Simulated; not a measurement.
# Simulated STM of Au(321), part 3 of 3

Wanted: filled- and empty-state images of Au(321).

Plane-wave DFT, PBE, built-in PAW (the session's first sound run).

So far. Step 2 (Relaxing the slab): The work function of the upper face is 5.07 eV. Step 3 (Images and spectra): Over the biases and setpoints the corrugation runs from 0.57 to 1.3 Å.

### 4. The same run with other settings

Level of this step: plane-wave DFT, PBE, built-in PAW; Tersoff-Hamann images.

A run with a changed input: it repeats the earlier run that gave the images with kpoints.mp_grid.grid from [12, 10, 1] to [3, 3, 1]; its output block differs too.

File input.yaml:

```yaml
crystal:
  lattice:
    - [4.99695908, 0.0, 0.0]
    - [-1.66565303, 6.23230295, 0.0]
    - [0.0, 0.0, 25.723406936]
  atoms:
    - { symbol: Au, position: [0.28571429, 0.35714286, 0.3304383444] }
    - { symbol: Au, position: [0.71428571, 0.14285714, 0.3516335513] }
    - { symbol: Au, position: [0.14285714, 0.92857143, 0.3728287583] }
    - { symbol: Au, position: [0.57142857, 0.71428571, 0.3940239652] }
    - { symbol: Au, position: [0.0, 0.5, 0.4152191722] }
    - { symbol: Au, position: [0.4313235376, 0.2855479633, 0.4394891757] }
    - { symbol: Au, position: [0.8560752477, 0.0658469356, 0.4625600978] }
    - { symbol: Au, position: [0.2842724698, 0.8470383175, 0.4845728494] }
    - { symbol: Au, position: [0.7121299431, 0.628563804, 0.5062934247] }
    - { symbol: Au, position: [0.1405995603, 0.416184737, 0.5284368131] }
    - { symbol: Au, position: [0.5678517533, 0.1994046772, 0.5505986129] }
    - { symbol: Au, position: [-0.006282433, -0.0224328527, 0.5707392925] }
    - { symbol: Au, position: [0.4324746049, 0.7573640848, 0.5975723804] }
    - { symbol: Au, position: [0.8590470012, 0.5513318054, 0.6230247901] }
    - { symbol: Au, position: [0.2897003609, 0.3465973809, 0.6417650185] }
    - { symbol: Au, position: [0.7150152127, 0.1253267968, 0.6598789978] }
    - { symbol: Au, position: [0.1461622738, 0.9252569309, 0.6752834677] }
kpoints:
  mp_grid: { grid: [3, 3, 1] }
hamiltonian:
  xc: pbe
scf:
  occupations: { method: fermi_dirac, width: 0.05 }
  convergence: { dr2_threshold: 1.0e-09 }
  n_extra_bands: 33
efield:
  axis: 3
  dipole_correction: true
  ramp_position: 0.97
  ramp_width: 0.06
output:
  band_densities: [{ e_range: [-0.5, 0] }, { e_range: [0, 0.5] }]
  write_potential: true
  write_density: true
  volumetric_format: npy
```

Started as:

```sh
dft run input.yaml --threads 4 --pin off --max-ram 12288MiB --backend cpu --events-out ev --progress --plain --runs-dir out
```

Numbers of over 12 decimals in the logs are rounded to 6 here.

Log:

```text
[...]
Crystal: 17 atoms, lattice volume = 801.093 Å³
Basis set: ecut = 420 eV, 15685 PW (Γ)
Bands: 195, of which v1, the nominal top of the filled ones, is band 162 counted from 1 (161 counted from 0)
Symmetry: 1 space group operations
[...]
k-points: 5 of 9 (time reversal used)
[...]
SCF iter   1: F=—  HF=-223535.316164 eV  |F-HF|=—  |Δ(HF+E_count)|=         —  Δρ=2.84e-3  dr2=9.56e-1  ethr=1.77e-3  p=-0.005 e·Å  D=-1.17e-3 V/Å  ΔV_dip=0.03 eV  dr2_dipole=1.21e-4  V_vac-E_F(+/−)=4.58/4.55 eV  ⟨swp⟩=7.0  Hψ=3900  notcnv=0  defer=89
[...]
SCF iter  11: F=-223535.275823 eV  HF=-223535.275823 eV  |F-HF|=4.95e-10  |Δ(HF+E_count)|=   2.33e-9  Δρ=1.29e-7  dr2=4.71e-10  ethr=1.00e-12  p=-0.007 e·Å  D=-1.58e-3 V/Å  ΔV_dip=0.04 eV  dr2_dipole=2.07e-10  V_vac-E_F(+/−)=5.05/5.01 eV  ⟨swp⟩=15.8  Hψ=4357  notcnv=0
SCF 1 converged in 11 iterations: F = -223535.275823 eV  dr2 = 4.71e-10
[...]
SCF converged after 11 iterations
Free energy (F): -223535.275823 eV
[...]
Internal energy: -223535.228979 eV  (E = F + TS)
E sigma→0 (E₀):  -223535.252401 eV
Entropy (-TS):   -0.046844 eV (-2.756 meV/atom)
Fermi energy:    4.184091 eV
Dipole field:    D = -0.001590 V/Å  (p = -0.007040 e·Å, saw-weighted, corrected)
Work function:   Φ+ = 5.0522 eV   Φ− = 5.0113 eV
[...]
--- Band table (eV; the first three rows and the last of 5) ---
  k-point 0: bands = [... 158 lower, 3.3254, 4.1734, 4.3235, 4.7357, 5.4010, 5.6412, 5.7095, 5.9917, ... 29 higher]
  k-point 1: bands = [... 158 lower, 3.1473, 3.4746, 4.7694, 4.9395, 5.0408, 5.6177, 6.2027, 6.3457, ... 29 higher]
  k-point 2: bands = [... 158 lower, 2.9038, 3.3032, 3.8013, 4.0145, 4.1947, 4.5014, 4.7913, 5.2823, ... 29 higher]
  k-point 4: bands = [... 158 lower, 3.1206, 3.4488, 3.6871, 3.9020, 4.1782, 4.5323, 4.6376, 5.1985, ... 29 higher]
--- Band densities, each state counted as filled ---
  window                                       electrons  max residual (eV)  cut levels
  e_range: [-0.5, 0]                            2.888889             2.5e-6           0
  e_range: [0, 0.5]                             2.444444             1.9e-5           0
```

Wall time 56 s (4 threads of Arm Neoverse V1, shared host); peak memory 3 GiB.

| quantity | this run | earlier run | difference |
| --- | --- | --- | --- |
| work function, upper face (eV) | 5.052 | 5.072 | -0.020 |
| work function, lower face (eV) | 5.011 | 5.026 | -0.014 |
| dipole along the normal (e·Å) | -0.007040 | -0.008002 | 9.6e-4 |
| decay constant at -0.5 V (Å⁻¹) | 1.266 | 1.263 | 0.0025 |
| corrugation at -0.5 V, setpoint from 2.5 Å (Å) | 1.352 | 1.209 | 0.14 |
| decay constant at +0.5 V (Å⁻¹) | 1.248 | 1.214 | 0.034 |
| corrugation at +0.5 V, setpoint from 2.5 Å (Å) | 1.036 | 1.091 | -0.055 |

What moves beyond 0.01 in its unit (for the dipole 0.5 % and 5e-5 e·Å, for corrugations under 0.1 Å a tenth of their size): dipole along the normal (+0.000962 e·Å), corrugation at -0.5 V, setpoint from 2.5 Å (+0.144 Å), corrugation at +0.5 V, setpoint from 2.5 Å (-0.0551 Å), decay constant at +0.5 V (+0.0339 Å⁻¹) and work function, upper face (-0.0199 eV), among others.

The change shows in the results, which are not taken further.

### 5. A changed input: basis.ecutrho_ratio = 8

Another changed input: it repeats the earlier run that gave the images with basis.ecutrho_ratio to 8; its output block differs too.

Changes to input.yaml since step 4:

```diff
@@ -24,3 +24,3 @@
 kpoints:
-  mp_grid: { grid: [3, 3, 1] }
+  mp_grid: { grid: [12, 10, 1] }
 hamiltonian:
@@ -41 +41,3 @@
   volumetric_format: npy
+basis:
+  ecutrho_ratio: 8
```

Log:

```text
[...]
Crystal: 17 atoms, lattice volume = 801.093 Å³
Basis set: ecut = 420 eV, 15685 PW (Γ)
Bands: 195, of which v1, the nominal top of the filled ones, is band 162 counted from 1 (161 counted from 0)
Symmetry: 1 space group operations
[...]
k-points: 62 of 120 (time reversal used)
[...]
SCF iter   1: F=—  HF=-223535.192440 eV  |F-HF|=—  |Δ(HF+E_count)|=         —  Δρ=2.46e-3  dr2=7.34e-1  ethr=1.77e-3  p=-0.005 e·Å  D=-1.17e-3 V/Å  ΔV_dip=0.03 eV  dr2_dipole=7.32e-4  V_vac-E_F(+/−)=4.63/4.60 eV  ⟨swp⟩=6.9  Hψ=48426  notcnv=0  defer=948
[...]
SCF iter  10: F=-223535.173987 eV  HF=-223535.173987 eV  |F-HF|=5.82e-11  |Δ(HF+E_count)|=   1.66e-9  Δρ=2.03e-7  dr2=6.48e-10  ethr=1.00e-12  p=-0.008 e·Å  D=-1.81e-3 V/Å  ΔV_dip=0.05 eV  dr2_dipole=6.97e-12  V_vac-E_F(+/−)=5.07/5.03 eV  ⟨swp⟩=17.3  Hψ=53330  notcnv=0
SCF 1 converged in 10 iterations: F = -223535.173987 eV  dr2 = 6.48e-10
[...]
SCF converged after 10 iterations
Free energy (F): -223535.173987 eV
[...]
Internal energy: -223535.133898 eV  (E = F + TS)
E sigma→0 (E₀):  -223535.153942 eV
Entropy (-TS):   -0.040089 eV (-2.358 meV/atom)
Fermi energy:    4.151594 eV
Dipole field:    D = -0.001805 V/Å  (p = -0.007990 e·Å, saw-weighted, corrected)
Work function:   Φ+ = 5.0721 eV   Φ− = 5.0257 eV
[...]
--- Band table (eV; the first three rows and the last of 62) ---
  k-point 0: bands = [... 158 lower, 3.3484, 4.1859, 4.3403, 4.7464, 5.4204, 5.6585, 5.7460, 6.0196, ... 29 higher]
  k-point 1: bands = [... 158 lower, 3.6556, 4.0876, 4.6148, 4.8773, 5.1874, 5.6319, 5.9010, 6.2291, ... 29 higher]
  k-point 2: bands = [... 158 lower, 3.2785, 4.0987, 4.8229, 5.0891, 5.3879, 5.7463, 5.8660, 5.9706, ... 29 higher]
  k-point 61: bands = [... 158 lower, 2.8273, 3.1686, 3.3544, 3.4265, 3.4599, 4.1273, 4.6605, 5.1254, ... 29 higher]
--- Band densities, each state counted as filled ---
  window                                       electrons  max residual (eV)  cut levels
  e_range: [-0.5, 0]                            2.850000             2.7e-6           0
  e_range: [0, 0.5]                             2.366667             1.6e-5           0
```

Elapsed: 12 min, on 4 threads; peak memory 10 GiB; 46 min of CPU time.

Numbers from this step:

| Quantity | Value |
| --- | --- |
| energy at zero smearing | -223535.1539 eV |
| dipole along the normal | -0.007990 e·Å |
| decay constant at +0.5 V | 1.213 Å⁻¹ |
| step between the vacuum levels | 0.04642 eV |

Tip height over the top atom over a1 and a2. Constant current at the density 1.413e-04 e/Å^3, sample bias -0.5 V.

Values in Å, 12 rows by 16 columns, each cell a mean:
```
2.83 2.88 2.91 2.90 2.87 2.82 2.74 2.66 2.56 2.51 2.47 2.47 2.52 2.58 2.67 2.75
2.81 2.85 2.87 2.85 2.80 2.74 2.62 2.52 2.39 2.31 2.28 2.32 2.42 2.52 2.65 2.74
2.71 2.74 2.74 2.71 2.64 2.55 2.41 2.28 2.12 2.04 2.04 2.13 2.29 2.41 2.55 2.64
2.52 2.53 2.52 2.48 2.39 2.28 2.13 1.98 1.83 1.78 1.84 1.95 2.13 2.26 2.39 2.46
2.27 2.28 2.25 2.21 2.12 2.04 1.92 1.83 1.75 1.73 1.78 1.87 1.99 2.09 2.18 2.24
2.09 2.09 2.08 2.06 2.03 2.00 1.96 1.92 1.88 1.87 1.88 1.91 1.97 2.01 2.06 2.08
2.11 2.11 2.12 2.13 2.13 2.12 2.11 2.09 2.06 2.06 2.06 2.08 2.10 2.11 2.12 2.12
2.26 2.25 2.26 2.27 2.27 2.27 2.26 2.25 2.24 2.25 2.26 2.28 2.29 2.30 2.29 2.27
2.41 2.41 2.42 2.43 2.44 2.43 2.42 2.41 2.41 2.42 2.44 2.45 2.46 2.46 2.44 2.42
2.56 2.58 2.61 2.62 2.62 2.61 2.58 2.56 2.55 2.55 2.56 2.56 2.56 2.56 2.55 2.55
2.70 2.74 2.77 2.78 2.78 2.75 2.71 2.67 2.63 2.61 2.60 2.59 2.59 2.60 2.62 2.65
2.80 2.85 2.88 2.88 2.86 2.82 2.75 2.69 2.62 2.58 2.55 2.55 2.56 2.60 2.66 2.73
```
Columns: a1 from 0 to 0.958; rows upwards: a2 from 0 to 0.984.

Tip height over the top atom over a1 and a2. Constant current at the density 1.238e-04 e/Å^3, sample bias +0.5 V.

Ten even steps from '0' (1.80 Å) to '9' (2.89 Å):
```
899999999887776666666778
999999999887665555566788
999999998876655444556778
899999887765543334456778
888888876654322223445677
777777665443211112345567
666666554321100011234556
555554433211000001223445
444433322111000001122334
333332222211110011122223
222222222222211111122222
223333333333222222222222
333333444433333333333333
444444444444444444444444
444555555555555555555554
555556666655555566665555
666666666666666666666666
677777777777777777766666
778888888877777777777777
888899998888777777777777
889999999888777776667778
899999999888776666667778
```
Columns: a1 from 0 to 0.958; rows upwards: a2 from 0 to 0.984.

| quantity | this run | earlier run | difference |
| --- | --- | --- | --- |
| work function, upper face (eV) | 5.072 | 5.072 | -2.8e-5 |
| work function, lower face (eV) | 5.026 | 5.026 | 3.8e-5 |
| dipole along the normal (e·Å) | -0.007990 | -0.008002 | 1.2e-5 |
| decay constant at -0.5 V (Å⁻¹) | 1.263 | 1.263 | -5.0e-4 |
| corrugation at -0.5 V, setpoint from 2.5 Å (Å) | 1.211 | 1.209 | 0.0025 |
| decay constant at +0.5 V (Å⁻¹) | 1.213 | 1.214 | -5.1e-4 |
| corrugation at +0.5 V, setpoint from 2.5 Å (Å) | 1.091 | 1.091 | 1.2e-4 |

Nothing in the table moves by 0.01 in its unit (for the dipole 0.5 % and 5e-5 e·Å).

### 6. Outcome

| Property | Result |
| --- | --- |
| work function | 5.07 eV |
| filled states, sample bias -0.1 V, setpoint the mean density at 4 Å | corrugation 1.0 Å, highest over Au |
| filled states, sample bias -0.5 V, setpoint the mean density at 2.5 Å | corrugation 1.2 Å, highest over Au |
| filled states, sample bias -0.5 V, setpoint the mean density at 4 Å | corrugation 0.73 Å, highest over Au |
| filled states, sample bias -1 V, setpoint the mean density at 2.5 Å | corrugation 1.2 Å, highest over Au |
| filled states, sample bias -1 V, setpoint the mean density at 4 Å | corrugation 0.69 Å, highest over Au |
| empty states, sample bias +0.1 V, setpoint the mean density at 2.5 Å | corrugation 0.99 Å, highest over Au |
| empty states, sample bias +0.1 V, setpoint the mean density at 4 Å | corrugation 0.57 Å, highest over Au |
| empty states, sample bias +0.5 V, setpoint the mean density at 2.5 Å | corrugation 1.1 Å, highest over Au |
| empty states, sample bias +0.5 V, setpoint the mean density at 4 Å | corrugation 0.67 Å, highest over Au |
| empty states, sample bias +1 V, setpoint the mean density at 2.5 Å | corrugation 1.3 Å, highest over Au |
| empty states, sample bias +1 V, setpoint the mean density at 4 Å | corrugation 0.78 Å, highest over Au |

**Reading.** The bright spots lie over Au in the filled states and over Au in the empty states, with corrugations from 0.57 to 1.3 Å. Between 3 and 5 Å the density falls as exp(−2κz) with κ from 1.11 to 1.29 Å⁻¹, so the current drops by a factor of 9.3 to 13 per ångström. On this stepped face the corrugation is mostly the profile of the step. Windows of 0.1 eV or less hold few states of the mesh, so their images are sensitive to sampling. The Tersoff-Hamann model takes an s-wave tip and leaves out forces between tip and sample. Images nearer than 3 Å are at the edge of what it can describe. The in-plane cell was held at the value typed in, not relaxed. Spin-orbit coupling is left out, which matters for the bands of elements this heavy.

[Logs are printed without paths, hosts, clocks, repeated set-up lines and the standing remarks that a program may print on its own settings, such as how far it seeks lower states.]

[Hosts, paths, dates, database ids (printed as entryN), source tags and the programs' standing remarks are cut or masked in the printed files.]
